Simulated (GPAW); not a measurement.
## 1T-TiS2 monolayer: work function by functional and basis

How far do functional and basis move the work function of 1T-TiS2 monolayer?

Program: GPAW 26.7.0. Level of theory: GPAW, PAW setups; layer in a repeated cell with vacuum, relaxation of atoms and in-plane cell, in the first sound run; inputs show where later runs differ. Results are calculated unless marked as measured.

## Step 1: The starting structure

The cell holds 3 atoms: 2 S and 1 Ti. Its edges and angles: a = 3.410 Å, b = 3.410 Å, c = 21.114 Å, α = 90.0°, β = 90.0°, γ = 120.0°. Vacuum lies along c.

As a file:

```cif
data_structure
_symmetry_space_group_name_H-M 'P 1'
_symmetry_Int_Tables_number 1
_cell_length_a 3.4100
_cell_length_b 3.4100
_cell_length_c 21.1139
_cell_angle_alpha 90.000
_cell_angle_beta 90.000
_cell_angle_gamma 120.000
_cell_volume 212.62
loop_
_atom_site_label
_atom_site_type_symbol
_atom_site_fract_x
_atom_site_fract_y
_atom_site_fract_z
_atom_site_occupancy
S1 S 0.66667 0.33333 0.42626 1
Ti2 Ti 0.00000 0.00000 0.50000 1
S3 S 0.33333 0.66667 0.57374 1
```

## Step 2: Relaxing the atoms

The atoms are relaxed first, since the surface dipole, and with it the work function, follows the positions of the outer layers.

Input file run.py:

```python
import json
import numpy as np
from ase import Atoms
from ase.filters import FrechetCellFilter
from ase.optimize import BFGS
from gpaw import GPAW, PW

slab = Atoms(
    ['S', 'Ti', 'S'],
    positions=[
        [1.70500, 0.98438, 9.00000],
        [0.00000, 0.00000, 10.55694],
        [-0.00000, 1.96876, 12.11388]],
    cell=[[3.41, 0.0, 0.0], [-1.705, 2.95315, 0.0], [0.0, 0.0, 21.1139]],
    pbc=[True, True, True])

slab.calc = GPAW(mode=PW(600), xc='PBE', kpts={'size': (9, 9, 1), 'gamma': True},
                 occupations={'name': 'fermi-dirac', 'width': 0.05}, nbands='160%',
                 convergence={'density': 1e-05}, maxiter=200,
                 symmetry={'tolerance': 1e-3}, txt='slab.txt')
result = {}
# The in-plane cell is free; stress needs a cell that repeats along all three vectors
path = []
opt = BFGS(FrechetCellFilter(slab, mask=[1, 1, 0, 0, 0, 1]), maxstep=0.2)
opt.attach(lambda: path.append((slab.get_potential_energy(), slab.positions.tolist(), slab.get_forces().tolist())))
result['relaxed'] = bool(opt.run(fmax=0.02, steps=45))
result['path'] = path
result['cell'] = slab.cell.tolist()
print('in-plane lattice', slab.cell.cellpar().round(4)[[0, 1, 5]])
energy = slab.get_potential_energy()
fermi = slab.calc.get_fermi_level()
v = slab.calc.get_electrostatic_potential().mean((0, 1)) - fermi
n = slab.calc.get_pseudo_density().mean((0, 1))
L = slab.cell[2, 2]
z = np.arange(len(v)) * L / len(v)
low, high = slab.positions[:, 2].min(), slab.positions[:, 2].max()
below, above = np.interp([low - 6.8, high + 6.8], z, v)
slopes = [np.interp(x, z, np.gradient(v, z)) for x in (low - 6.8, high + 6.8)]
eps = np.array([[slab.calc.get_eigenvalues(k, s) for k in range(len(slab.calc.get_ibz_k_points()))]
                for s in range(slab.calc.get_number_of_spins())]) - fermi
top, bottom = eps[eps < 0].max(), eps[eps > 0].min()
dipole = slab.get_dipole_moment()[2]
print(f'energy {energy:.4f} eV, Fermi level {fermi:.4f} eV, dipole {dipole:.5f} e A')
print(f'potential 6.8 A off the faces, from the Fermi level: lower {below:.4f} eV, upper {above:.4f} eV')
print(f'slope of the potential there: lower {slopes[0]:.5f}, upper {slopes[1]:.5f} eV/A')
print(f'nearest levels on the mesh: {top:.4f} and {bottom:.4f} eV')
print('magnetic moment', round(slab.get_magnetic_moment(), 3))
result.update(energy=energy, fermi=fermi, dipole=dipole, below=below, above=above, slopes=slopes, edges=[top, bottom],
              z=z.tolist(), v=v.tolist(), n=n.tolist(), positions=slab.positions.tolist(),
              forces=slab.get_forces(apply_constraint=False).tolist(), moments=slab.get_magnetic_moments().tolist())
json.dump(result, open('result.json', 'w'))
```

Run with:

```
> OMP_NUM_THREADS=1 OPENBLAS_NUM_THREADS=1 python run.py
```

What it wrote:

```text
Step          Energy          fmax
BFGS:    0      -18.553650        1.443075
BFGS:    1      -18.617056        1.200737
BFGS:    2      -18.731148        0.331928
BFGS:    3      -18.736279        0.179071
BFGS:    4      -18.737965        0.153490
BFGS:    5      -18.747688        0.044700
BFGS:    6      -18.748271        0.009571
in-plane lattice [  3.4083   3.4083 120.    ]
energy -18.7454 eV, Fermi level -2.6349 eV, dipole -0.00019 e A
potential 6.8 A off the faces, from the Fermi level: lower 5.7831 eV, upper 5.7839 eV
slope of the potential there: lower -0.00015, upper -0.00017 eV/A
nearest levels on the mesh: -0.5464 and 0.0154 eV
magnetic moment 0.0
```

It took 2.7 min on 1 thread of Arm Neoverse V2, shared host; peak memory 0.32 GiB.

This step gave:

```
dipole along the normal                    : -1.90e-4 e·Å
levels nearest the Fermi level on the mesh : -0.5464, 0.01542 eV from the Fermi level
```

The electrostatic potential energy of an electron (without an applied field's), less the Fermi level, planar mean by z:

z (Å), electrostatic potential energy of an electron (without an applied field's), less the Fermi level, planar mean (eV) and a bar from the least value:
```
      0.0        5.8 ##############################
      0.5        5.8 ##############################
      1.0        5.8 ##############################
      1.5        5.8 ##############################
      2.0        5.8 ##############################
      2.5        5.8 ##############################
      3.0        5.8 ##############################
      3.5        5.8 ##############################
      4.0        5.8 ##############################
      4.5        5.8 ##############################
      5.0        5.8 ##############################
      5.5        5.8 ##############################
      6.0        5.8 ##############################
      6.5        5.8 ##############################
      7.0        5.7 ##############################
      7.5        5.5 ##############################
      8.0        4.5 ############################
      8.5       -0.2 ######################
      9.0      -13.9 ##
      9.5       -9.0 #########
     10.0       -6.6 #############
     10.5      -14.3 ##
     11.0       -8.3 ##########
     11.5       -6.9 ############
     12.0      -15.6 
     12.5       -2.5 ##################
     13.0        4.0 ###########################
     13.5        5.4 #############################
     14.0        5.7 ##############################
     14.5        5.8 ##############################
     15.0        5.8 ##############################
     15.5        5.8 ##############################
     16.0        5.8 ##############################
     16.5        5.8 ##############################
     17.0        5.8 ##############################
     17.5        5.8 ##############################
     18.0        5.8 ##############################
     18.5        5.8 ##############################
     19.0        5.8 ##############################
     19.5        5.8 ##############################
     20.0        5.8 ##############################
     20.5        5.8 ##############################
     21.0        5.8 ##############################
```

Pseudo valence density, planar mean against z:

| z (Å) | pseudo valence density, planar mean (e/Å³) |
| --- | --- |
| 5 | 6.0e-6 |
| 6 | 1.3e-4 |
| 7 | 0.00292 |
| 8 | 0.0721 |
| 9 | 0.361 |
| 10 | 0.534 |
| 11 | 0.666 |
| 12 | 0.359 |
| 13 | 0.0993 |
| 14 | 0.00427 |
| 15 | 1.8e-4 |
| 16 | 8.2e-6 |

The relaxation lowered the energy of the cell by 0.195 eV (energies extrapolated to zero smearing; the optimiser's log prints free energies). The largest force left on a free atom is 0.0096 eV/Å.

## Step 3: The slab's potential

The work function is the vacuum plateau of the electrostatic potential less the Fermi level; a dipole layer lets the two faces have plateaus of their own.

This step: GPAW, PAW setups; slab in vacuum (GPAW 26.7.0).

The cell differs from the one that the last finished run ended in (c 21.114 → 20.854 Å).

Changes to run.py since step 2:

```diff
@@ -3,4 +3,2 @@
 from ase import Atoms
-from ase.filters import FrechetCellFilter
-from ase.optimize import BFGS
 from gpaw import GPAW, PW
@@ -10,21 +8,14 @@
     positions=[
-        [1.70500, 0.98438, 9.00000],
-        [0.00000, 0.00000, 10.55694],
-        [-0.00000, 1.96876, 12.11388]],
-    cell=[[3.41, 0.0, 0.0], [-1.705, 2.95315, 0.0], [0.0, 0.0, 21.1139]],
-    pbc=[True, True, True])
+        [1.70414, 0.98388, 9.00000],
+        [0.00000, -0.00000, 10.42712],
+        [-0.00000, 1.96777, 11.85425]],
+    cell=[[3.40828, 0.0, 0.0], [-1.70414, 2.95166, 0.0], [0.0, 0.0, 20.8542]],
+    pbc=[True, True, False])
 
-slab.calc = GPAW(mode=PW(600), xc='PBE', kpts={'size': (9, 9, 1), 'gamma': True},
+slab.calc = GPAW(mode=PW(400), xc='PBE', kpts={'size': (9, 9, 1), 'gamma': True},
                  occupations={'name': 'fermi-dirac', 'width': 0.05}, nbands='160%',
                  convergence={'density': 1e-05}, maxiter=200,
+                 poissonsolver={'dipolelayer': 'xy'},
                  symmetry={'tolerance': 1e-3}, txt='slab.txt')
 result = {}
-# The in-plane cell is free; stress needs a cell that repeats along all three vectors
-path = []
-opt = BFGS(FrechetCellFilter(slab, mask=[1, 1, 0, 0, 0, 1]), maxstep=0.2)
-opt.attach(lambda: path.append((slab.get_potential_energy(), slab.positions.tolist(), slab.get_forces().tolist())))
-result['relaxed'] = bool(opt.run(fmax=0.02, steps=45))
-result['path'] = path
-result['cell'] = slab.cell.tolist()
-print('in-plane lattice', slab.cell.cellpar().round(4)[[0, 1, 5]])
 energy = slab.get_potential_energy()
```

What it wrote:

```text
energy -18.6662 eV, Fermi level -2.5956 eV, dipole 0.00045 e A
potential 6.8 A off the faces, from the Fermi level: lower 5.7885 eV, upper 5.7804 eV
slope of the potential there: lower -0.00003, upper 0.00003 eV/A
nearest levels on the mesh: -0.5474 and 0.0138 eV
magnetic moment 0.0
```

Run time: 14 s. Hardware: 1 thread; peak memory 0.18 GiB.

This step gave:

- dipole along the normal: 4.52e-4 e·Å
- levels nearest the Fermi level on the mesh: -0.5474, 0.01380 eV from the Fermi level
- upper work function: 5.780 eV
- lower work function: 5.788 eV

The electrostatic potential energy of an electron (without an applied field's), less the Fermi level, planar mean by z:

| z (Å) | electrostatic potential energy of an electron (without an applied field's), less the Fermi level, planar mean (eV) |
| --- | --- |
| 0.0 | 5.78 |
| 0.5 | 5.79 |
| 1.0 | 5.79 |
| 1.5 | 5.79 |
| 2.0 | 5.79 |
| 2.5 | 5.79 |
| 3.0 | 5.79 |
| 3.5 | 5.79 |
| 4.0 | 5.79 |
| 4.5 | 5.79 |
| 5.0 | 5.79 |
| 5.5 | 5.79 |
| 6.0 | 5.78 |
| 6.5 | 5.77 |
| 7.0 | 5.71 |
| 7.5 | 5.40 |
| 8.0 | 3.88 |
| 8.5 | -2.89 |
| 9.0 | -15.6 |
| 9.5 | -6.69 |
| 10.0 | -8.59 |
| 10.5 | -14.1 |
| 11.0 | -6.48 |
| 11.5 | -9.33 |
| 12.0 | -13.4 |
| 12.5 | 0.0525 |
| 13.0 | 4.58 |
| 13.5 | 5.54 |
| 14.0 | 5.73 |
| 14.5 | 5.77 |
| 15.0 | 5.78 |
| 15.5 | 5.78 |
| 16.0 | 5.78 |
| 16.5 | 5.78 |
| 17.0 | 5.78 |
| 17.5 | 5.78 |
| 18.0 | 5.78 |
| 18.5 | 5.78 |
| 19.0 | 5.78 |
| 19.5 | 5.78 |
| 20.0 | 5.78 |
| 20.5 | 5.78 |

The pseudo valence density, planar mean by z:

z (Å), pseudo valence density, planar mean (e/Å³) and a bar:
```
      5.5       0.00 
      6.0       0.00 
      6.5       0.00 
      7.0       0.00 
      7.5       0.02 #
      8.0       0.11 ###
      8.5       0.32 ########
      9.0       0.37 #########
      9.5       0.43 ###########
     10.0       0.67 #################
     10.5       1.16 ##############################
     11.0       0.53 ##############
     11.5       0.44 ###########
     12.0       0.36 #########
     12.5       0.25 ######
     13.0       0.07 ##
     13.5       0.01 
     14.0       0.00 
     14.5       0.00 
     15.0       0.00 
     15.5       0.00
```

The potential is flat to 3.0e-5 eV/Å where it is read, so the vacuum is wide enough.

## Step 4: Self-consistent run: xc = "RPBE"

The same geometry under RPBE, to see how far the functional moves the levels against the vacuum.

Changes to run.py since step 3:

```diff
@@ -14,3 +14,3 @@
 
-slab.calc = GPAW(mode=PW(400), xc='PBE', kpts={'size': (9, 9, 1), 'gamma': True},
+slab.calc = GPAW(mode=PW(400), xc='RPBE', kpts={'size': (9, 9, 1), 'gamma': True},
                  occupations={'name': 'fermi-dirac', 'width': 0.05}, nbands='160%',
```

What it wrote:

```text
energy -17.6795 eV, Fermi level -2.5060 eV, dipole 0.00045 e A
potential 6.8 A off the faces, from the Fermi level: lower 5.7016 eV, upper 5.6935 eV
slope of the potential there: lower -0.00003, upper 0.00003 eV/A
nearest levels on the mesh: -0.0093 and 0.0907 eV
magnetic moment 0.0
```

Elapsed: 15 s, on 1 thread; peak memory 0.18 GiB.

Numbers from this step:

* levels nearest the Fermi level on the mesh: -0.009259, 0.09071 eV from the Fermi level
* upper work function: 5.694 eV
* lower work function: 5.702 eV

Electrostatic potential energy of an electron (without an applied field's), less the Fermi level, planar mean against z:

| z (Å) | electrostatic potential energy of an electron (without an applied field's), less the Fermi level, planar mean (eV) |
| --- | --- |
| 0.0 | 5.70 |
| 0.5 | 5.70 |
| 1.0 | 5.70 |
| 1.5 | 5.70 |
| 2.0 | 5.70 |
| 2.5 | 5.70 |
| 3.0 | 5.70 |
| 3.5 | 5.70 |
| 4.0 | 5.70 |
| 4.5 | 5.70 |
| 5.0 | 5.70 |
| 5.5 | 5.70 |
| 6.0 | 5.70 |
| 6.5 | 5.68 |
| 7.0 | 5.62 |
| 7.5 | 5.31 |
| 8.0 | 3.80 |
| 8.5 | -2.97 |
| 9.0 | -15.7 |
| 9.5 | -6.80 |
| 10.0 | -8.70 |
| 10.5 | -14.3 |
| 11.0 | -6.59 |
| 11.5 | -9.43 |
| 12.0 | -13.5 |
| 12.5 | -0.0242 |
| 13.0 | 4.50 |
| 13.5 | 5.45 |
| 14.0 | 5.64 |
| 14.5 | 5.68 |
| 15.0 | 5.69 |
| 15.5 | 5.69 |
| 16.0 | 5.69 |
| 16.5 | 5.69 |
| 17.0 | 5.69 |
| 17.5 | 5.69 |
| 18.0 | 5.69 |
| 18.5 | 5.69 |
| 19.0 | 5.69 |
| 19.5 | 5.69 |
| 20.0 | 5.69 |
| 20.5 | 5.69 |

Pseudo valence density, planar mean against z:

| z (Å) | pseudo valence density, planar mean (e/Å³) |
| --- | --- |
| 0.00 | 0 |
| 0.64 | 0 |
| 1.06 | 0 |
| 1.70 | 0 |
| 2.13 | 0 |
| 2.77 | 0 |
| 3.40 | 0 |
| 3.83 | 0 |
| 4.47 | 2.0e-6 |
| 5.11 | 1.3e-5 |
| 5.53 | 4.6e-5 |
| 6.17 | 3.3e-4 |
| 6.60 | 0.00124 |
| 7.24 | 0.00911 |
| 7.87 | 0.0703 |
| 8.30 | 0.224 |
| 8.94 | 0.351 |
| 9.58 | 0.429 |
| 10.00 | 0.674 |
| 10.64 | 1.03 |
| 11.07 | 0.470 |
| 11.70 | 0.401 |
| 12.34 | 0.324 |
| 12.77 | 0.132 |
| 13.41 | 0.0181 |
| 14.04 | 0.00238 |
| 14.47 | 6.4e-4 |
| 15.11 | 9.0e-5 |
| 15.53 | 2.5e-5 |
| 16.17 | 3.7e-6 |
| 16.81 | 0 |
| 17.24 | 0 |
| 17.88 | 0 |
| 18.51 | 0 |
| 18.94 | 0 |
| 19.58 | 0 |
| 20.00 | 0 |
| 20.64 | 0 |

Force by atom:

| atom | x (eV/Å) | y (eV/Å) | z (eV/Å) | size |
| --- | --- | --- | --- | --- |
| S1 | 0.000 | 0.000 | -0.195 | 0.195 |
| Ti2 | 0.000 | 0.000 | 0.000 | 0.000 |
| S3 | 0.000 | 0.000 | 0.195 | 0.195 |

The upper face's work function is 5.694 eV, against 5.780 eV in the first plane-wave PBE run at this geometry.

## Step 5: Self-consistent run: xc = "revPBE"

The same geometry under revPBE, to see how far the functional moves the levels against the vacuum.

Changes to run.py since step 4:

```diff
@@ -14,3 +14,3 @@
 
-slab.calc = GPAW(mode=PW(400), xc='RPBE', kpts={'size': (9, 9, 1), 'gamma': True},
+slab.calc = GPAW(mode=PW(400), xc='revPBE', kpts={'size': (9, 9, 1), 'gamma': True},
                  occupations={'name': 'fermi-dirac', 'width': 0.05}, nbands='160%',
```

What it wrote:

```text
energy -17.8103 eV, Fermi level -2.5107 eV, dipole 0.00045 e A
potential 6.8 A off the faces, from the Fermi level: lower 5.6989 eV, upper 5.6908 eV
slope of the potential there: lower -0.00003, upper 0.00003 eV/A
nearest levels on the mesh: -0.0032 and 0.0870 eV
magnetic moment 0.0
```

It took 15 s on 1 thread; peak memory 0.18 GiB.

This step gave:

- levels nearest the Fermi level on the mesh: -0.003160, 0.08695 eV from the Fermi level
- upper work function: 5.691 eV
- lower work function: 5.699 eV

The upper face's work function is 5.691 eV, against 5.780 eV in the first plane-wave PBE run at this geometry.

## Step 6: OptPBE vdW: xc = "optPBE-vdW"

The same geometry under optPBE-vdW, to see how far the functional moves the levels against the vacuum (the van der Waals functionals take revPBE setups).

Changes to run.py since step 5:

```diff
@@ -14,3 +14,3 @@
 
-slab.calc = GPAW(mode=PW(400), xc='revPBE', kpts={'size': (9, 9, 1), 'gamma': True},
+slab.calc = GPAW(mode=PW(400), xc='optPBE-vdW', kpts={'size': (9, 9, 1), 'gamma': True},
                  occupations={'name': 'fermi-dirac', 'width': 0.05}, nbands='160%',
```

What it wrote:

```text
energy -37.2245 eV, Fermi level -2.7634 eV, dipole 0.00045 e A
potential 6.8 A off the faces, from the Fermi level: lower 5.9988 eV, upper 5.9907 eV
slope of the potential there: lower -0.00003, upper 0.00003 eV/A
nearest levels on the mesh: -0.0060 and 0.0890 eV
magnetic moment 0.0
```

The job ended after 24 s (1 thread; peak memory 0.31 GiB).

Numbers from this step:

```
dipole along the normal                    : 4.51e-4 e·Å
levels nearest the Fermi level on the mesh : -0.005987, 0.08898 eV from the Fermi level
upper work function                        : 5.991 eV
lower work function                        : 5.999 eV
```

The upper face's work function is 5.991 eV, against 5.780 eV in the first plane-wave PBE run at this geometry.

## Step 7: Self-consistent run: xc = "vdW-DF2"

The same geometry under vdW-DF2, to see how far the functional moves the levels against the vacuum (the van der Waals functionals take revPBE setups).

Changes to run.py since step 6:

```diff
@@ -14,3 +14,3 @@
 
-slab.calc = GPAW(mode=PW(400), xc='optPBE-vdW', kpts={'size': (9, 9, 1), 'gamma': True},
+slab.calc = GPAW(mode=PW(400), xc='vdW-DF2', kpts={'size': (9, 9, 1), 'gamma': True},
                  occupations={'name': 'fermi-dirac', 'width': 0.05}, nbands='160%',
```

What it wrote:

```text
energy -113.7792 eV, Fermi level -2.8752 eV, dipole 0.00045 e A
potential 6.8 A off the faces, from the Fermi level: lower 6.1477 eV, upper 6.1396 eV
slope of the potential there: lower -0.00004, upper 0.00004 eV/A
nearest levels on the mesh: -0.0270 and 0.1031 eV
magnetic moment 0.0
```

The job ended after 26 s (1 thread; peak memory 0.31 GiB).

This step gave:

| Quantity | Value |
| --- | --- |
| levels nearest the Fermi level on the mesh | -0.02696, 0.1031 eV from the Fermi level |
| upper work function | 6.140 eV |
| lower work function | 6.148 eV |

Table of electrostatic potential energy of an electron (without an applied field's), less the Fermi level, planar mean by z:

| z (Å) | electrostatic potential energy of an electron (without an applied field's), less the Fermi level, planar mean (eV) |
| --- | --- |
| 0.0 | 6.14 |
| 0.5 | 6.15 |
| 1.0 | 6.15 |
| 1.5 | 6.15 |
| 2.0 | 6.15 |
| 2.5 | 6.15 |
| 3.0 | 6.15 |
| 3.5 | 6.15 |
| 4.0 | 6.15 |
| 4.5 | 6.15 |
| 5.0 | 6.15 |
| 5.5 | 6.15 |
| 6.0 | 6.14 |
| 6.5 | 6.13 |
| 7.0 | 6.05 |
| 7.5 | 5.70 |
| 8.0 | 4.10 |
| 8.5 | -2.74 |
| 9.0 | -15.5 |
| 9.5 | -6.68 |
| 10.0 | -8.67 |
| 10.5 | -14.3 |
| 11.0 | -6.54 |
| 11.5 | -9.29 |
| 12.0 | -13.3 |
| 12.5 | 0.216 |
| 13.0 | 4.83 |
| 13.5 | 5.86 |
| 14.0 | 6.08 |
| 14.5 | 6.13 |
| 15.0 | 6.14 |
| 15.5 | 6.14 |
| 16.0 | 6.14 |
| 16.5 | 6.14 |
| 17.0 | 6.14 |
| 17.5 | 6.14 |
| 18.0 | 6.14 |
| 18.5 | 6.14 |
| 19.0 | 6.14 |
| 19.5 | 6.14 |
| 20.0 | 6.14 |
| 20.5 | 6.14 |

The upper face's work function is 6.140 eV, against 5.780 eV in the first plane-wave PBE run at this geometry.

## Step 8: Self-consistent run: xc = "LDA"

The same geometry under LDA, to see how far the functional moves the levels against the vacuum.

Changes to run.py since step 7:

```diff
@@ -14,3 +14,3 @@
 
-slab.calc = GPAW(mode=PW(400), xc='vdW-DF2', kpts={'size': (9, 9, 1), 'gamma': True},
+slab.calc = GPAW(mode=PW(400), xc='LDA', kpts={'size': (9, 9, 1), 'gamma': True},
                  occupations={'name': 'fermi-dirac', 'width': 0.05}, nbands='160%',
```

What it wrote:

```text
energy -20.5972 eV, Fermi level -2.8368 eV, dipole 0.00045 e A
potential 6.8 A off the faces, from the Fermi level: lower 6.0231 eV, upper 6.0151 eV
slope of the potential there: lower -0.00003, upper 0.00003 eV/A
nearest levels on the mesh: -0.5098 and 0.0541 eV
magnetic moment 0.0
```

Run time: 13 s. Hardware: 1 thread; peak memory 0.18 GiB.

This step gave:

```
levels nearest the Fermi level on the mesh : -0.5098, 0.05413 eV from the Fermi level
upper work function                        : 6.015 eV
lower work function                        : 6.023 eV
```

The upper face's work function is 6.015 eV, against 5.780 eV in the first plane-wave PBE run at this geometry.

(Part 1 of 2 ends here.)

[Logs are printed without paths, hosts, clocks, repeated set-up lines and the standing remarks that a program may print on its own settings, such as how far it seeks lower states.]

[Hosts, paths, dates, database ids (printed as entryN), source tags and the programs' standing remarks are cut or masked in the printed files.]
